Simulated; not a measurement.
# Scatterers in a linear Pt chain, part 2 of 6

Which defect blocks the current most, and in which spin?

DFT PBE, plane waves, PAW; relaxation of a chain's period (the session's first sound run).

So far. Step 2 (Relaxing the period): The cell's length comes to 2.352 Å with no moment.

### Step 3. The perfect wire

This step: DFT PBE, plane waves, PAW; channels and complex bands of a perfect chain.

At the relaxed period the Bloch states of the perfect chain are found at each energy: those that move forward count the open channels, and those that decay describe how a disturbance dies away inside the wire itself. An energy step of 0.035 eV is under the 0.039 eV that the program asks for its thermal average at 300 K.

Input file input.yaml:

```yaml
crystal:
  lattice:
    - [7.5, 0.0, 0.0]
    - [0.0, 7.5, 0.0]
    - [0.0, 0.0, 2.3515161848]
  atoms:
    - { symbol: Pt, position: [0.5, 0.5, 0.0] }
kpoints:
  mp_grid: { grid: [1, 1, 35] }
scf:
  occupations: { method: fermi_dirac, width: 0.05 }
hamiltonian:
  xc: pbe
output:
  transmission:
    e_range: [-2, 2]
    de: 0.035
    kmesh: [1, 1]
    reduced_basis: true
    leads: [[0, 0]]
```

The run is started by

```console
dft run input.yaml --threads 4 --pin off --max-ram 8192MiB --backend cpu --events-out ev --progress --plain --runs-dir out
```

Numbers of over 12 decimals in the logs are rounded to 6 here.

Log:

```text
[...]
Crystal: 1 atoms, lattice volume = 132.273 Å³
Basis set: ecut = 420 eV, 2583 PW (Γ)
Bands: 13, of which v1, the nominal top of the filled ones, is band 9 counted from 1 (8 counted from 0)
Symmetry: 16 space group operations
[...]
k-points: 18 of 35
[...]
SCF iter   1: F=—  HF=-12520.418132 eV  |F-HF|=—  |Δ(HF+E_count)|=         —  Δρ=6.11e-3  dr2=2.49e-2  ethr=1.77e-3  ⟨swp⟩=5.9  Hψ=1342  notcnv=0
[...]
SCF iter   6: F=-12520.422382 eV  HF=-12520.422382 eV  |F-HF|=4.77e-9  |Δ(HF+E_count)|=   2.02e-7  Δρ=2.83e-6  dr2=1.14e-8  ethr=5.56e-10  ⟨swp⟩=3.6  Hψ=888  notcnv=0
SCF 1 converged in 6 iterations: F = -12520.422382 eV  dr2 = 1.14e-8
[...]
transmission: 3 of 18 steps passed
transmission: 6 of 18 steps passed
[...]
transmission: 18 of 18 steps passed
SCF converged after 6 iterations
Free energy (F): -12520.422382 eV
[...]
Internal energy: -12520.413463 eV  (E = F + TS)
E sigma→0 (E₀):  -12520.417922 eV
Entropy (-TS):   -0.008919 eV (-8.919 meV/atom)
Fermi energy:    -2.840839 eV
[...]
--- Band table (eV; the first three rows and the last of 18) ---
  k-point 0: bands = [... 5 lower, -4.5981, -4.4214, -4.4169, -1.9182, -1.9182, 0.7722, 0.7722, 2.7580]
  k-point 1: bands = [... 5 lower, -4.5822, -4.4132, -4.4087, -2.0100, -2.0100, 0.8471, 0.8471, 2.7793]
  k-point 2: bands = [... 5 lower, -4.5347, -4.3887, -4.3844, -2.2584, -2.2584, 1.0470, 1.0470, 2.8434]
  k-point 17: bands = [... 5 lower, -6.9698, -3.2877, -3.2868, -2.4869, 2.2821, 6.5240, 7.5659, 7.5659]
--- Transmission ---
  basis      : 497 plane waves across, 3 finite elements along
  points     : 1, standing for a mesh of 1 x 1
  filling    : by the input's occupations and mesh, since the crystals that have channels conduct as metals do. If one of these is a semiconductor, that mesh has misplaced its level
  energies   : 115 from -2.000000 to 1.990000 eV about the Fermi level, 0.035000 eV apart; the leads are filled to 0.000000 eV, and channels, transmission and decay are at -0.005000 eV
  crystal 0  : Pt1, at the sites [0, 0], period 2.3515 Å: whole cells are its period
    offset         : up to 0.0000 Å between an atom of the period and one for which it stands
    filled         : 24.9 meV under the level at which it is neutral
    channels       : 4.000000e0 a spin
    conductance    : 5.5098e14 S/m² at 300 K; may be off by some 0.0 % by where its bands' edges are placed, 0.0 % from the distance to neutral
```

The job ended after 2.9 s (4 threads of AMD EPYC 9R45, shared host; peak memory 0.48 GiB; 9.6 s of CPU time).

The column dr2 measures how far the density is from self-consistency, as an energy; F and HF (Harris–Foulkes) agree once it is small.

Numbers from this step:

| Property | Result |
| --- | --- |
| energy at zero smearing | -12520.4179 eV |
| channels at the energy nearest the Fermi level, one spin | 4 |
| conductance of the lead as this run defines it | 4.000 G₀ |
| band gap | 0 eV |

The open channels of the lead, one spin by energy, zero at the Fermi level:

| energy (eV) | open channels of the lead, one spin |
| --- | --- |
| -2.00 | 3 |
| -1.90 | 3 |
| -1.79 | 3 |
| -1.69 | 4 |
| -1.58 | 5 |
| -1.48 | 6 |
| -1.37 | 6 |
| -1.23 | 6 |
| -1.12 | 6 |
| -1.02 | 6 |
| -0.92 | 6 |
| -0.81 | 6 |
| -0.70 | 6 |
| -0.60 | 6 |
| -0.49 | 6 |
| -0.39 | 4 |
| -0.28 | 4 |
| -0.18 | 4 |
| -0.07 | 4 |
| -0.01 | 4 |
| 0.07 | 4 |
| 0.17 | 4 |
| 0.28 | 4 |
| 0.38 | 3 |
| 0.48 | 3 |
| 0.59 | 3 |
| 0.69 | 3 |
| 0.80 | 3 |
| 0.91 | 3 |
| 1.01 | 1 |
| 1.11 | 1 |
| 1.22 | 1 |
| 1.36 | 1 |
| 1.47 | 1 |
| 1.57 | 1 |
| 1.68 | 1 |
| 1.78 | 1 |
| 1.89 | 1 |
| 1.99 | 1 |

The slowest values at each energy, most degenerate partners merged, listed up to 1.5 1/Å. The Im kz of the slowest decaying states by energy, zero at the Fermi level:

| energy (eV) | decay 1 (Å⁻¹) | decay 2 (Å⁻¹) | decay 3 (Å⁻¹) | decay 4 (Å⁻¹) |
| --- | --- | --- | --- | --- |
| -2.000 | 0.297 | 0.522 | 0.526 | 1.42 |
| -1.790 | 0.109 | 0.377 | 0.381 | 1.40 |
| -1.615 | 0.155 | 0.166 | 1.39 | 1.40 |
| -1.405 | 1.37 | 1.38 | - | - |
| -1.195 | 1.35 | 1.35 | - | - |
| -0.985 | 1.33 | 1.33 | 1.48 | - |
| -0.810 | 1.31 | 1.32 | 1.47 | - |
| -0.600 | 1.29 | 1.29 | 1.45 | - |
| -0.390 | 0.173 | 0.174 | 1.27 | 1.27 |
| -0.215 | 0.347 | 0.347 | 1.25 | 1.25 |
| -0.005 | 0.465 | 0.465 | 1.23 | 1.23 |
| 0.205 | 0.549 | 0.549 | 1.21 | 1.21 |
| 0.415 | 0.0992 | 0.614 | 0.614 | 1.18 |
| 0.590 | 0.204 | 0.659 | 0.659 | 1.16 |
| 0.800 | 0.279 | 0.705 | 0.705 | 1.14 |
| 1.010 | 0.0724 | 0.335 | 0.745 | 0.745 |
| 1.185 | 0.122 | 0.373 | 0.773 | 0.773 |
| 1.395 | 0.157 | 0.412 | 0.804 | 0.804 |
| 1.605 | 0.180 | 0.445 | 0.831 | 0.831 |
| 1.815 | 0.196 | 0.473 | 0.856 | 0.856 |

By hand: the program gives 5.5098 × 10^14 S/m² over the cell's cross-section of 56.25 Å² = 5.625 × 10^-19 m², so one cell conducts 3.099 × 10^-4 S. Divided by G0 = 2e²/h = 7.748 × 10^-5 S this is 4.00 G0, a resistance of 3.23 kΩ.

At the computed energy nearest the Fermi level there are 4 channels a spin, and the thermal average gives 4.00 G₀.

### Step 4. Relaxing the junction, 15 atoms, defect HH set into the chain

This step: DFT PBE, plane waves, PAW; relaxation of a junction in a chain, ends held.

System of this step: linear Pt chain, HH set into the chain. The cell holds 15 atoms: 13 Pt and 2 H. Its edges and angles: a = 7.500 Å, b = 7.500 Å, c = 32.063 Å, α = 90.0°, β = 90.0°, γ = 90.0°. Regions: held atoms, 7 atoms (7 Pt); free atoms, 8 atoms (6 Pt and 2 H). Vacuum lies along a and b. The structure's axis is c.

8 atoms at the defect are free to relax, while 7 stay where the perfect chain has them, so that the ends still repeat as a lead.

Input file input.yaml:

```yaml
crystal:
  lattice:
    - [7.5, 0.0, 0.0]
    - [0.0, 7.5, 0.0]
    - [0.0, 0.0, 32.0631104026]
  atoms:
    - { symbol: Pt, position: [0.5, 0.5, 0.0] }
    - { symbol: Pt, position: [0.5, 0.5, 0.073340239] }
    - { symbol: Pt, position: [0.5, 0.5, 0.146680478] }
    - { symbol: Pt, position: [0.5, 0.5, 0.220020717] }
    - { symbol: Pt, position: [0.5, 0.5, 0.293360957] }
    - { symbol: Pt, position: [0.5, 0.5, 0.366701196] }
    - { symbol: Pt, position: [0.5, 0.5, 0.440041435] }
    - { symbol: Pt, position: [0.5, 0.5, 0.559958565] }
    - { symbol: Pt, position: [0.5, 0.5, 0.633298804] }
    - { symbol: Pt, position: [0.5, 0.5, 0.706639043] }
    - { symbol: Pt, position: [0.5, 0.5, 0.779979283] }
    - { symbol: Pt, position: [0.5, 0.5, 0.853319522] }
    - { symbol: Pt, position: [0.5, 0.5, 0.926659761] }
    - { symbol: H, position: [0.5, 0.5, 0.489521974] }
    - { symbol: H, position: [0.5, 0.5, 0.516032191] }
kpoints:
  mp_grid: { grid: [1, 1, 2] }
scf:
  occupations: { method: fermi_dirac, width: 0.05 }
hamiltonian:
  xc: pbe
relax:
  constraints: [{ sites: [0, 1, 2, 3, 10, 11, 12] }]
  f_tol: 0.03
  max_steps: 40
```

Log:

```text
[...]
Crystal: 15 atoms, lattice volume = 1803.550 Å³
Basis set: ecut = 420 eV, 35395 PW (Γ), exchange–correlation on 108×108×432 points (8 copies of the dense FFT grid, shifted against one another)
Bands: 142, of which v1, the nominal top of the filled ones, is band 118 counted from 1 (117 counted from 0)
Symmetry: 8 space group operations
[...]
k-points: 2
[...]
SCF iter   1: F=—  HF=-162794.773936 eV  |F-HF|=—  |Δ(HF+E_count)|=         —  Δρ=7.72e-3  dr2=4.25e0  ethr=1.77e-3  ⟨swp⟩=7.0  Hψ=999  notcnv=0  defer=8
[...]
SCF iter  10: F=-162794.748841 eV  HF=-162794.748851 eV  |F-HF|=9.86e-6  |Δ(HF+E_count)|=   1.46e-6  Δρ=1.60e-5  dr2=1.20e-5  ethr=9.53e-9  ⟨swp⟩=4.0  Hψ=852  notcnv=0
SCF 1 converged in 10 iterations: F = -162794.748841 eV  dr2 = 1.20e-5
[...]
relax step   1: F+E_penalty+E_count = -162794.74884067 eV  Δ(F+E_penalty+E_count) = +0.000e0 eV  max|allowed force component| = 4.903e0 eV/Å  Δτ_max = 0.0000 Å  (10 SCF iters, dr2 threshold 2.25e-5 eV, accepted)
[...]
SCF iter   9: F=-162795.380202 eV  HF=-162795.380277 eV  |F-HF|=7.50e-5  |Δ(HF+E_count)|=   1.33e-5  Δρ=4.77e-5  dr2=9.12e-5  ethr=4.24e-8  ⟨swp⟩=3.0  Hψ=912  notcnv=0
SCF 2 converged in 9 iterations: F = -162795.380202 eV  dr2 = 9.12e-5
[...]
relax step   2: F+E_penalty+E_count = -162795.38020237 eV  Δ(F+E_penalty+E_count) = -6.314e-1 eV  max|allowed force component| = 1.899e0 eV/Å  Δτ_max = 0.1589 Å  (9 SCF iters, dr2 threshold 1.00e-4 eV, accepted)
SCF iter   1: F=—  HF=-162795.495383 eV  |F-HF|=—  |Δ(HF+E_count)|=         —  Δρ=3.21e-3  dr2=9.08e-1  ethr=4.81e-4  ⟨swp⟩=4.0  Hψ=555  notcnv=0  defer=15
[...]
SCF iter   8: F=-162795.467138 eV  HF=-162795.467175 eV  |F-HF|=3.63e-5  |Δ(HF+E_count)|=   1.04e-5  Δρ=2.93e-5  dr2=4.60e-5  ethr=4.24e-8  ⟨swp⟩=3.0  Hψ=793  notcnv=0
SCF 3 converged in 8 iterations: F = -162795.467138 eV  dr2 = 4.60e-5
relax step   3: F+E_penalty+E_count = -162795.46713825 eV  Δ(F+E_penalty+E_count) = -8.694e-2 eV  max|allowed force component| = 5.633e-1 eV/Å  Δτ_max = 0.0375 Å  (8 SCF iters, dr2 threshold 1.00e-4 eV, accepted)
[...]
relax step   4: F+E_penalty+E_count = -162795.47701603 eV  Δ(F+E_penalty+E_count) = -9.878e-3 eV  max|allowed force component| = 1.192e-1 eV/Å  Δτ_max = 0.0260 Å  (8 SCF iters, dr2 threshold 2.79e-5 eV, accepted)
SCF iter   1: F=—  HF=-162795.478861 eV  |F-HF|=—  |Δ(HF+E_count)|=         —  Δρ=1.58e-4  dr2=3.91e-4  ethr=1.52e-5  ⟨swp⟩=2.0  Hψ=425  notcnv=0  defer=15
[...]
SCF iter   8: F=-162795.477497 eV  HF=-162795.477497 eV  |F-HF|=2.02e-8  |Δ(HF+E_count)|=   8.57e-8  Δρ=1.11e-6  dr2=4.80e-8  ethr=4.24e-11  ⟨swp⟩=4.0  Hψ=866  notcnv=0
SCF 5 converged in 8 iterations: F = -162795.477497 eV  dr2 = 4.80e-8
[...]
relax step   5: F+E_penalty+E_count = -162795.47749744 eV  Δ(F+E_penalty+E_count) = -4.814e-4 eV  max|allowed force component| = 1.435e-3 eV/Å  Δτ_max = 0.0042 Å  (8 SCF iters, accepted)
SCF converged after 8 iterations
Free energy (F): -162795.477497 eV
[...]
Internal energy: -162795.258385 eV  (E = F + TS)
E sigma→0 (E₀):  -162795.367941 eV
Entropy (-TS):   -0.219113 eV (-14.608 meV/atom)
Fermi energy:    -2.837845 eV
[...]
--- Forces (eV/Å), atoms counted from 1 ---
  atom   1  Pt    -0.00000000     0.00000000     0.00001344
  atom   2  Pt    -0.00000000     0.00000000    -0.24512523
  atom   3  Pt    -0.00000000     0.00000000     0.03514548
  atom   4  Pt    -0.00000000     0.00000000    -0.70784195
  atom   5  Pt     0.00000000     0.00000000    -0.00088433
  atom   6  Pt    -0.00000000     0.00000000    -0.00143533
  atom   7  Pt    -0.00000000     0.00000000     0.00120391
  atom   8  Pt    -0.00000000     0.00000000     0.00069153
  atom   9  Pt    -0.00000000     0.00000000    -0.00010974
  atom  10  Pt     0.00000000     0.00000000    -0.00048487
  atom  11  Pt    -0.00000000     0.00000000     0.70825393
  atom  12  Pt     0.00000000     0.00000000    -0.03520793
  atom  13  Pt    -0.00000000     0.00000000     0.24510452
  atom  14  H     -0.00000000     0.00000000     0.00100107
  atom  15  H     -0.00000000     0.00000000    -0.00032388
  max |Σ_I F_I| component: 6.25e-7 eV/Å
--- Relaxed structure (5 steps of the walk, 5 accepted, 0 SCFs on fresh bases) ---
  F+E_penalty+E_count = -162795.47749744 eV   max|allowed force component| = 1.435e-3 eV/Å
  atoms:
    - { symbol: Pt, position: [0.5, 0.5, 0.0] }
    - { symbol: Pt, position: [0.5, 0.5, 0.073340239] }
    - { symbol: Pt, position: [0.5, 0.5, 0.146680478] }
    - { symbol: Pt, position: [0.5, 0.5, 0.220020717] }
    - { symbol: Pt, position: [0.5, 0.5, 0.291265] }
    - { symbol: Pt, position: [0.5, 0.5, 0.362314] }
    - { symbol: Pt, position: [0.5, 0.5, 0.434630] }
    - { symbol: Pt, position: [0.5, 0.5, 0.565365] }
    - { symbol: Pt, position: [0.5, 0.5, 0.637685] }
    - { symbol: Pt, position: [0.5, 0.5, 0.708736] }
    - { symbol: Pt, position: [0.5, 0.5, 0.779979283] }
    - { symbol: Pt, position: [0.5, 0.5, 0.853319522] }
    - { symbol: Pt, position: [0.5, 0.5, 0.926659761] }
    - { symbol: H, position: [0.5, 0.5, 0.486609] }
    - { symbol: H, position: [0.5, 0.5, 0.513385] }
```

The job ended after 15 s (4 threads; peak memory 2.5 GiB).

Step by step:

| step | energy less that of the first step (eV) | largest force component (eV/Å) |
| --- | --- | --- |
| 1 | 0.0000 | 4.9026 |
| 2 | -0.6314 | 1.8993 |
| 3 | -0.7183 | 0.5633 |
| 4 | -0.7282 | 0.1192 |
| 5 | -0.7287 | 0.0014 |

The run keeps the 8 symmetry operations that it works with, so distortions that break them were not tested.

The atoms that moved most (Å):

| atom | dx | dy | dz | length |
| --- | --- | --- | --- | --- |
| Pt7 | 0.000 | 0.000 | -0.174 | 0.174 |
| Pt8 | 0.000 | 0.000 | 0.173 | 0.173 |
| Pt6 | 0.000 | 0.000 | -0.141 | 0.141 |
| Pt9 | 0.000 | 0.000 | 0.141 | 0.141 |
| H14 | 0.000 | 0.000 | -0.093 | 0.093 |
| H15 | 0.000 | 0.000 | -0.085 | 0.085 |
| Pt10 | 0.000 | 0.000 | 0.067 | 0.067 |
| Pt5 | 0.000 | 0.000 | -0.067 | 0.067 |

This step gave:

- energy at zero smearing: -162795.3679 eV

The largest force component on a free atom ends at 0.001 eV/Å, under the limit of 0.03. The first H ends nearest to Pt at 1.67 Å.

(Continued in part 3 of 6.)

[Logs are printed without paths, hosts, clocks, repeated set-up lines and the standing remarks that a program may print on its own settings, such as how far it seeks lower states.]

[Hosts, paths, dates, database ids (printed as entryN), source tags and the programs' standing remarks are cut or masked in the printed files.]
